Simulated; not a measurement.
# Ba on Al(110), longbridge start, 2x2 cell: work function, bands and core levels

Aim: how the adsorbate changes the work function, the valence spectrum and the core levels in Ba on Al(110), longbridge start, 2x2 cell. Spin–orbit coupling is left out of the bands throughout.

Calculated with an electronic-structure code; DFT, PBE, plane-wave PAW, default files, scalar-relativistic.

This is a report of a sequence of runs, with most program output left out.

## 1. The starting structure

The cell holds 5 atoms: 5 Al. Its edges and angles: a = 4.040 Å, b = 2.857 Å, c = 20.713 Å, α = 90.0°, β = 90.0°, γ = 90.0°. It derives from Al. Vacuum lies along c.

## 2. The clean face

The clean face is the reference for what the added atoms change.

File input.yaml:

```yaml
crystal:
  lattice:
    - [4.04, 0.0, 0.0]
    - [0.0, 2.856711396, 0.0]
    - [0.0, 0.0, 20.713422792]
  atoms:
    - { symbol: Al, position: [0.0, 0.0, 0.637915951] }
    - { symbol: Al, position: [0.5, 0.5, 0.568957975] }
    - { symbol: Al, position: [0.0, 0.0, 0.5] }
    - { symbol: Al, position: [0.5, 0.5, 0.431042025] }
    - { symbol: Al, position: [0.0, 0.0, 0.362084049] }
kpoints:
  mp_grid: { grid: [10, 14, 1] }
scf:
  occupations: { method: fermi_dirac, width: 0.05 }
  n_extra_bands: 12
hamiltonian:
  xc: pbe
  pseudopotentials: { kind: paw }
output:
  forces: true
  write_potential: true
  volumetric_format: []
  dos:
    projected: true
    de: 0.05
    e_range: [-30, 12]
    method: { smearing: { sigma: 0.1, scheme: gaussian } }
efield:
  axis: 3
  dipole_correction: true
relax:
  f_tol: 0.03
  max_steps: 50
  constraints: [{ sites: [2, 3, 4] }]
```

The run is started by

```console
dft run input.yaml --threads 4 --pin off --max-ram 12288MiB --backend cpu --events-out ev --progress --plain --runs-dir out
```

Wall time 8 s (4 threads of Intel Xeon 6975P-C (Granite Rapids), shared host); peak memory 0.63 GiB.

The steps of the relaxation:

```tsv
step	energy less that of the first step (eV)	largest force component (eV/Å)
1	0.0000	0.2312
2	-0.0078	0.0722
3	-0.0094	0.0092
```

Forces are held to the 4 operations that the run works with; a distortion that breaks them can't arise in this run.

The atoms that moved most (Å):

```tsv
atom	dx	dy	dz	length
Al1	0.000	0.000	-0.080	0.080
Al2	0.000	0.000	-0.008	0.008
```

The relaxed structure:

```xyz
5
Lattice="4.0400 0.0000 0.0000 0.0000 2.8567 0.0000 0.0000 0.0000 20.7134" Properties=species:S:1:pos:R:3
Al    0.0000    0.0000   13.1337
Al    2.0200    1.4284   11.7776
Al    0.0000    0.0000   10.3567
Al    2.0200    1.4284    8.9284
Al    0.0000    0.0000    7.5000
```

This step gave:

```
free energy                                    : -2686.1293 eV
energy at zero smearing                        : -2686.1239 eV
smearing term TS                               : 0.01087 eV
Fermi energy                                   : 0.2541 eV
symmetry operations                            : 4
zero of energy                                 : Fermi level
share of occupied states in no projected shell : 0.0158 of the occupied states in the window
DOS at the Fermi level                         : 1.192 states/eV/cell
work function, upper face                      : 3.951 eV
work function, lower face                      : 3.938 eV
```

The DOS has structure finer than the step of the table below, so its rows give means over 0.5 eV, whole bins alone (the curve runs from -12.4 to 5.72 eV). Peaks (eV: height): total -3.17: 2.92, -1.77: 2.68, 0.53: 3.32, 1.12: 3.38, 2.12: 3.90, 4.53: 4.38, 5.33: 5.05; Al 3p 0.53: 2.26, 1.12: 2.27, 2.02: 2.81, 3.02: 2.24, 3.42: 2.22, 4.03: 2.32, 4.53: 2.33; Al 3s -4.88: 0.975, -4.17: 0.858, -3.48: 0.871, -3.17: 0.919, 0.23: 0.877, 0.53: 0.883, 1.12: 0.917.

The DOS by E, zero at the Fermi level; means over each step; values in states/eV/cell:

```tsv
E (eV)	total	Al 3p	Al 3s
-11.5	0	0	0
-11.0	0.00819	0.00157	0.00660
-10.5	0.390	0.121	0.269
-10.0	0.514	0.244	0.269
-9.5	0.430	0.240	0.189
-9.0	0.751	0.439	0.310
-8.5	0.990	0.581	0.406
-8.0	0.945	0.574	0.368
-7.5	1.10	0.695	0.400
-7.0	0.945	0.613	0.329
-6.5	1.00	0.641	0.357
-6.0	1.64	1.02	0.615
-5.5	1.49	0.896	0.585
-5.0	1.60	0.968	0.620
-4.5	1.48	0.868	0.599
-4.0	1.45	0.907	0.523
-3.5	1.75	1.11	0.609
-3.0	2.20	1.53	0.630
-2.5	2.03	1.50	0.489
-2.0	2.29	1.75	0.503
-1.5	2.05	1.47	0.531
-1.0	1.90	1.27	0.566
-0.5	2.37	1.66	0.614
0.0	1.83	1.15	0.590
0.5	3.04	2.05	0.831
1.0	2.79	1.87	0.763
1.5	2.21	1.57	0.487
2.0	3.09	2.19	0.600
2.5	2.43	1.61	0.542
3.0	2.96	1.94	0.574
3.5	3.31	2.01	0.603
4.0	3.69	2.05	0.570
4.5	3.90	1.97	0.560
5.0	4.41	1.94	0.454
```

The planar mean, electrostatic potential oscillates, so the rows of the table below give means over windows of 0.5 Å about each position, cut where the curve ends. Its maxima inside the range that stand out by 2 % of the span (Å: eV): 8.92: -4.24, 10.36: -4.28, 11.80: -4.38. Its minima: 8.20: -5.26, 9.64: -5.28, 11.08: -5.35, 12.51: -5.78.

From the Fermi level. Planar mean, electrostatic potential against z; means over each step:

z (Å), planar mean, electrostatic potential (eV) and a bar from the least value:
```
      0.0       3.94 ##############################
      0.5       3.94 ##############################
      1.0       3.94 ##############################
      1.5       3.94 ##############################
      2.0       3.94 ##############################
      2.5       3.94 ##############################
      3.0       3.94 ##############################
      3.5       3.94 ##############################
      4.0       3.93 ##############################
      4.5       3.91 ##############################
      5.0       3.86 ##############################
      5.5       3.67 #############################
      6.0       3.02 ###########################
      6.5       1.09 #####################
      7.0      -2.34 ##########
      7.5      -3.79 ######
      8.0      -4.88 ##
      8.5      -4.82 ##
      9.0      -4.36 ####
      9.5      -5.04 ##
     10.0      -4.74 ###
     10.5      -4.46 ###
     11.0      -5.16 #
     11.5      -4.66 ###
     12.0      -4.77 ##
     12.5      -5.55 
     13.0      -4.29 ####
     13.5      -2.93 ########
     14.0       0.14 ##################
     14.5       2.72 ##########################
     15.0       3.57 #############################
     15.5       3.84 ##############################
     16.0       3.92 ##############################
     16.5       3.94 ##############################
     17.0       3.95 ##############################
     17.5       3.95 ##############################
     18.0       3.95 ##############################
     18.5       3.95 ##############################
     19.0       3.95 ##############################
     19.5       3.95 ##############################
     20.0       3.95 ##############################
     20.5       3.95 ##############################
```

The spectra weight each projected shell by its atomic cross section (Dirac–Hartree–Slater) and angular factor, for linear light with the analyser at 0° from the polarisation. Broadening, on top of any smearing of the DOS itself: a Gaussian of 0.15 eV and a Lorentzian of 0.2 eV plus 0.05 times the binding energy (full widths), Fermi edge at 300 K. Each atom is damped by exp[−depth/(λ cos θ)], θ = 0° from the normal, λ from the universal curve. Curves are cut 10 eV under the photon energy, above any shell that the free atom's threshold puts out of reach, or at the lower edge of the window: 11.2 eV at 21.2 eV, 12.4 eV at 150 eV, 12.4 eV at 1486.7 eV and 12.4 eV at 8047.8 eV. Dipole terms alone, which is rough above 3 keV; no background, satellites or final-state effects.

How the area divides among the shells (%):

```tsv
shell	21.2 eV	150 eV	1486.7 eV	8047.8 eV
Al 3s	81.9	47.7	87.5	98.1
Al 3p	18.1	52.3	12.5	1.9
```

The DOS is smeared over a finite mesh, so a small value at the Fermi level depends on both. At the Fermi level the DOS is 1.19 states/eV a cell, and on the broadened curves Al 3p holds 66 % of the total there.

## 3. Relaxing the atoms

System of this step: BaAl20. The cell holds 21 atoms: 1 Ba and 20 Al. Its edges and angles: a = 8.080 Å, b = 5.713 Å, c = 22.813 Å, α = 90.0°, β = 90.0°, γ = 90.0°. It derives from Al. How the cell was made: adsorbate; added: Ba; site: longbridge; coverage 0.25 monolayer; cell: 2x2; on one face. Regions: ad, 1 atom (1 Ba); L1, 4 atoms (4 Al); L2, 4 atoms (4 Al); L3, 4 atoms (4 Al); rest, 8 atoms (8 Al). Vacuum lies along c.

Levels and vacuum steps follow bond lengths, so the atoms are relaxed first. 12 atoms are held to stand for the bulk. A dipole correction cancels the field between unlike faces.

File input.yaml:

```yaml
crystal:
  lattice:
    - [8.08, 0.0, 0.0]
    - [0.0, 5.713422792, 0.0]
    - [0.0, 0.0, 22.813422792]
  atoms:
    - { symbol: Ba, position: [0.251920264, 0.0, 0.671246175] }
    - { symbol: Al, position: [0.0, 0.0, 0.579195104] }
    - { symbol: Al, position: [0.5, 0.0, 0.579195104] }
    - { symbol: Al, position: [0.0, 0.5, 0.579195104] }
    - { symbol: Al, position: [0.5, 0.5, 0.579195104] }
    - { symbol: Al, position: [0.25, 0.25, 0.516584784] }
    - { symbol: Al, position: [0.75, 0.25, 0.516584784] }
    - { symbol: Al, position: [0.25, 0.75, 0.516584784] }
    - { symbol: Al, position: [0.75, 0.75, 0.516584784] }
    - { symbol: Al, position: [0.0, 0.0, 0.453974465] }
    - { symbol: Al, position: [0.5, 0.0, 0.453974465] }
    - { symbol: Al, position: [0.0, 0.5, 0.453974465] }
    - { symbol: Al, position: [0.5, 0.5, 0.453974465] }
    - { symbol: Al, position: [0.25, 0.25, 0.391364145] }
    - { symbol: Al, position: [0.75, 0.25, 0.391364145] }
    - { symbol: Al, position: [0.25, 0.75, 0.391364145] }
    - { symbol: Al, position: [0.75, 0.75, 0.391364145] }
    - { symbol: Al, position: [0.0, 0.0, 0.328753825] }
    - { symbol: Al, position: [0.5, 0.0, 0.328753825] }
    - { symbol: Al, position: [0.0, 0.5, 0.328753825] }
    - { symbol: Al, position: [0.5, 0.5, 0.328753825] }
kpoints:
  mp_grid: { grid: [4, 6, 1] }
scf:
  occupations: { method: fermi_dirac, width: 0.05 }
  n_extra_bands: 16
hamiltonian:
  xc: pbe
  pseudopotentials: { kind: paw }
output:
  forces: true
  write_potential: true
  volumetric_format: []
efield:
  axis: 3
  dipole_correction: true
relax:
  f_tol: 0.03
  max_steps: 45
  constraints: [{ sites: [9, 10, 11, 12, 13, 14, 15, 16, 17, 18, 19, 20] }]
```

It took 38 s on 4 threads; peak memory 1.7 GiB.

Step by step:

```tsv
step	energy less that of the first step (eV)	largest force component (eV/Å)
1	0.0000	1.1920
2	-0.3723	0.2616
3	-0.4478	0.1464
4	-0.4647	0.0446
5	-0.4670	0.0104
```

Forces are held to the 2 operations that the run works with; a distortion that breaks them can't arise in this run.

The atoms that moved most (Å):

```tsv
atom	dx	dy	dz	length
Al2	-0.316	0.000	-0.138	0.345
Al3	0.316	0.000	-0.138	0.345
Ba1	-0.015	0.000	-0.181	0.181
Al5	-0.101	0.000	0.089	0.134
Al4	0.101	0.000	0.088	0.134
Al7	0.000	0.098	-0.068	0.119
Al9	0.000	-0.098	-0.068	0.119
Al8	0.000	0.024	0.047	0.053
```

This step gave:

```
free energy               : -16694.9994 eV
energy at zero smearing   : -16694.9511 eV
smearing term TS          : 0.09672 eV
Fermi energy              : 1.010 eV
symmetry operations       : 2
work function, upper face : 1.893 eV
work function, lower face : 3.967 eV
```

The relaxation ends 22 meV an atom lower, with a largest force component of 0.010 eV/Å on the free atoms. For the work function, upper face, step 2 gave 3.95 eV; this run, with 21 atoms, gives 1.89 eV (-52 %).

## 4. Bands by layer

The main run: bands along the zone's path, each state's share in the top and middle regions, the DOS and the planar potential. The cell holds 4 small cells, so the bands are unfolded.

File input.yaml:

```yaml
crystal:
  lattice:
    - [8.08, 0.0, 0.0]
    - [0.0, 5.713422792, 0.0]
    - [0.0, 0.0, 22.813422792]
  atoms:
    - { symbol: Ba, position: [0.2500020996, 0.0, 0.6633307498] }
    - { symbol: Al, position: [-0.0391579759, 0.0, 0.573136376] }
    - { symbol: Al, position: [0.5391555619, 0.0, 0.5731363758] }
    - { symbol: Al, position: [0.0124832605, 0.5, 0.5830726641] }
    - { symbol: Al, position: [0.4875139793, 0.5, 0.583074699] }
    - { symbol: Al, position: [0.2500005033, 0.245762182, 0.5186286705] }
    - { symbol: Al, position: [0.7499991816, 0.2670752385, 0.5135901774] }
    - { symbol: Al, position: [0.2500005033, 0.754237818, 0.5186286705] }
    - { symbol: Al, position: [0.7499991816, 0.7329247615, 0.5135901774] }
    - { symbol: Al, position: [0.0, 0.0, 0.453974465] }
    - { symbol: Al, position: [0.5, 0.0, 0.453974465] }
    - { symbol: Al, position: [0.0, 0.5, 0.453974465] }
    - { symbol: Al, position: [0.5, 0.5, 0.453974465] }
    - { symbol: Al, position: [0.25, 0.25, 0.391364145] }
    - { symbol: Al, position: [0.75, 0.25, 0.391364145] }
    - { symbol: Al, position: [0.25, 0.75, 0.391364145] }
    - { symbol: Al, position: [0.75, 0.75, 0.391364145] }
    - { symbol: Al, position: [0.0, 0.0, 0.328753825] }
    - { symbol: Al, position: [0.5, 0.0, 0.328753825] }
    - { symbol: Al, position: [0.0, 0.5, 0.328753825] }
    - { symbol: Al, position: [0.5, 0.5, 0.328753825] }
kpoints:
  mp_grid: { grid: [6, 8, 1] }
scf:
  occupations: { method: fermi_dirac, width: 0.05 }
  n_extra_bands: 27
hamiltonian:
  xc: pbe
  pseudopotentials: { kind: paw }
output:
  forces: true
  write_potential: true
  volumetric_format: []
  efg: { contact_densities: true }
  dos:
    projected:
      site_lists:
        adsorbate: [0]
        layer_1: [1, 2, 3, 4]
        layer_2: [5, 6, 7, 8]
        layer_3: [9, 10, 11, 12]
        other_layers: [13, 14, 15, 16, 17, 18, 19, 20]
    de: 0.05
    e_range: [-30, 12]
    method: { smearing: { sigma: 0.15, scheme: gaussian } }
  eigenstates:
    kpoints:
      - [0.0, 0.0, 0.0]
      - [-0.125, 0.0, 0.0]
      - [-0.25, 0.0, 0.0]
      - [-0.375, 0.0, 0.0]
      - [0.5, 0.0, 0.0]
      - [0.375, 0.0, 0.0]
      # [... 9 more points ...]
      - [0.0, -0.2, 0.0]
      - [0.0, -0.1, 0.0]
    e_range: [-8.0, 4.0]
    unfold:
      supercell_matrix: [[2, 0, 0], [0, 2, 0], [0, 0, 1]]
      layers:
        axis: 3
        edges: [0.153418, 0.438321, 0.438421, 0.557785, 0.557885, 0.838665]
efield:
  axis: 3
  dipole_correction: true
```

It took 48 s on 4 threads; peak memory 2.6 GiB; 3.1 min of CPU time.

This step gave:

```
free energy                                    : -16694.9366 eV
energy at zero smearing                        : -16694.8893 eV
smearing term TS                               : 0.09461 eV
Fermi energy                                   : 0.9983 eV
symmetry operations                            : 4
share of occupied states in no projected shell : 0.0191 of the occupied states in the window
DOS at the Fermi level                         : 11.64 states/eV/cell
work function, lower face                      : 3.942 eV
```

A(k,E), total over k along the path and E. Zero: Fermi level.

Ten even steps from '0' (0.04 eV⁻¹) to '9' (4.30 eV⁻¹), each cell a mean:
```
2443543334434543448543323332222342222
3222335333444443493433322223543462223
1221243323365453654243442223344321111
1112343454444435536444355443335521111
1112334523345336243745335434234532211
3332115355434563222263522453243322333
2232122111114742421143431243425112222
2111111322455233321116244222342000112
0000012366542432220002555434552100000
0000222433212312011223545334241221000
2101102111222142003223351322722012222
1233111122211220212221123372321210111
0132220311112102120000017638112122100
2200123222210001330001244645301211222
1000213111000002212233331291320121111
2102120000000011203332112523132002222
1232110000000110031111135104122200011
0132300000002100031112431000512321000
1201221111221000204454200000141233211
3102001121100002002210000000023013333
2220000000000011020000000000003311122
0330000000000110200000000000000341000
```
Columns: k along the path (Å⁻¹) from 0 to 3.75 (not evenly spaced); rows upwards: E (eV) from -7.7 to 3.28.

A(k,E), top over k along the path and E. Zero: Fermi level.

Ten even steps from '_' (0.01 eV⁻¹) to '@' (1.01 eV⁻¹), each cell a mean:
```
**####++++**++++++++==++**####++**++@@@@@@%%##**##**++++----**####++++****
%%**==++====++--======++**########@@##**++**++==--==++**%%%%++****##%%%%%%
++##**==========--====**####@@**##**--==++==****======****##**++++++++++++
==--==******==++############**++**==++==++++++%%%%****==++++%%**====----==
----==++####%%%%++**##@@%%++==**----==++++**==++##++--++====++++++====----
++++++======##%%@@@@%%++++++**++::::----====**----******==++::--======++++
----++==--====------::::--##==::--::--::----====::==**====::::..::--==----
----::::----::::::::--====::==..--::......::::==++==------==::__....::::--
..........::----==++++==--....--==--........--++****++++++----::..........
........------++====::........--..::::--========++----++::::..::--........
::::..::::..::..............----..__====--====::..::::::++::::....----::::
::--====......__......__..--::__::..----::........::++....--..::........::
....--::--::....__....::--..__....--__________..--==::--__..--..--::......
::::____..------------::______..--::______..::--::::..--::__..--..::::::::
..______::............________::....::::::--::..____::__::..__..--::......
--..__....__________________::..____::::::....____..____..::..__..::------
..::--::__________________::::____......________..____..__..::..______....
____----::____________..::::______..________..__________..__::::..________
....__..::::::......::::..______..__........______________..__::::::......
::__________..::::::..________..________________________________..::::::::
::..________________________..______________________________________..::::
__....____________________....__________________________________..________
```
Columns: k along the path (Å⁻¹) from 0 to 3.75 (not evenly spaced); rows upwards: E (eV) from -7.7 to 3.28.

A(k,E), middle over k along the path and E. Zero: Fermi level.

Values in eV⁻¹, 12 rows by 16 columns, each cell a mean:
```
0.16 0.24 0.30 0.20 0.31 0.43 0.41 0.82 0.62 0.33 0.24 0.23 0.31 0.39 0.32 0.15
0.07 0.10 0.37 0.30 0.42 0.47 0.48 0.81 0.61 0.47 0.42 0.31 0.37 0.48 0.16 0.07
0.16 0.18 0.36 0.37 0.35 0.49 0.73 0.48 0.74 0.48 0.43 0.41 0.34 0.61 0.25 0.19
0.26 0.24 0.27 0.28 0.26 0.75 0.58 0.36 0.42 0.56 0.30 0.42 0.43 0.47 0.20 0.22
0.09 0.08 0.18 0.68 0.81 0.64 0.53 0.22 0.12 0.71 0.63 0.46 0.76 0.20 0.07 0.09
0.12 0.16 0.24 0.33 0.39 0.48 0.41 0.15 0.33 0.60 0.66 0.46 0.69 0.21 0.18 0.14
0.20 0.32 0.22 0.42 0.34 0.21 0.27 0.28 0.21 0.16 0.78 0.88 0.44 0.28 0.18 0.13
0.24 0.12 0.37 0.24 0.17 0.07 0.21 0.31 0.17 0.34 0.65 1.06 0.35 0.21 0.25 0.28
0.23 0.21 0.28 0.05 0.04 0.06 0.24 0.34 0.47 0.36 0.58 0.84 0.44 0.21 0.21 0.25
0.19 0.44 0.20 0.05 0.08 0.20 0.08 0.41 0.34 0.73 0.52 0.16 0.54 0.40 0.21 0.10
0.30 0.31 0.21 0.23 0.20 0.07 0.15 0.34 0.75 0.32 0.07 0.04 0.44 0.43 0.42 0.41
0.41 0.25 0.03 0.03 0.02 0.08 0.19 0.29 0.06 0.04 0.02 0.02 0.06 0.65 0.37 0.19
```
Columns: k along the path (Å⁻¹) from 0 to 3.75 (not evenly spaced); rows upwards: E (eV) from -7.7 to 3.28.

A(k,E), bottom over k along the path and E. Zero: Fermi level.

Values in eV⁻¹, 12 rows by 16 columns, each cell a mean:
```
0.41 0.43 0.54 0.43 0.52 0.63 0.65 0.97 0.84 0.55 0.41 0.43 0.54 0.59 0.42 0.36
0.15 0.22 0.51 0.48 0.62 0.75 0.69 0.93 0.76 0.78 0.74 0.60 0.66 0.69 0.23 0.15
0.30 0.38 0.54 0.67 0.61 0.78 0.90 0.54 0.87 0.84 0.84 0.82 0.63 0.80 0.43 0.34
0.50 0.43 0.34 0.39 0.38 0.84 0.74 0.51 0.57 0.79 0.48 0.65 0.71 0.45 0.39 0.45
0.17 0.13 0.29 0.78 0.93 0.66 0.56 0.41 0.19 0.67 0.92 0.67 0.90 0.35 0.13 0.19
0.24 0.25 0.38 0.42 0.38 0.41 0.56 0.22 0.49 0.71 0.75 0.67 0.72 0.34 0.40 0.32
0.38 0.58 0.36 0.36 0.32 0.38 0.31 0.43 0.30 0.21 0.79 1.12 0.48 0.38 0.27 0.26
0.33 0.20 0.55 0.44 0.37 0.14 0.21 0.43 0.25 0.53 0.80 0.93 0.47 0.33 0.36 0.38
0.35 0.33 0.26 0.08 0.06 0.08 0.31 0.38 0.72 0.49 0.48 0.65 0.57 0.30 0.33 0.40
0.30 0.55 0.21 0.07 0.12 0.30 0.11 0.44 0.31 0.57 0.40 0.13 0.46 0.59 0.31 0.15
0.43 0.29 0.31 0.34 0.30 0.09 0.22 0.32 0.56 0.24 0.05 0.03 0.34 0.42 0.62 0.61
0.50 0.27 0.03 0.04 0.03 0.12 0.27 0.22 0.05 0.03 0.02 0.02 0.05 0.50 0.33 0.30
```
Columns: k along the path (Å⁻¹) from 0 to 3.75 (not evenly spaced); rows upwards: E (eV) from -7.7 to 3.28.

(Part 1 of 2 ends here.)

[Logs are printed without paths, hosts, clocks, repeated set-up lines and the standing remarks that a program may print on its own settings, such as how far it seeks lower states.]

[Hosts, paths, dates, database ids (printed as entryN), source tags and the programs' standing remarks are cut or masked in the printed files.]

[Maps of the electrostatic potential energy from the program leave out the sawtooth potential of an applied field or a dipole correction, so their vacuum need not be flat; work functions include it.]
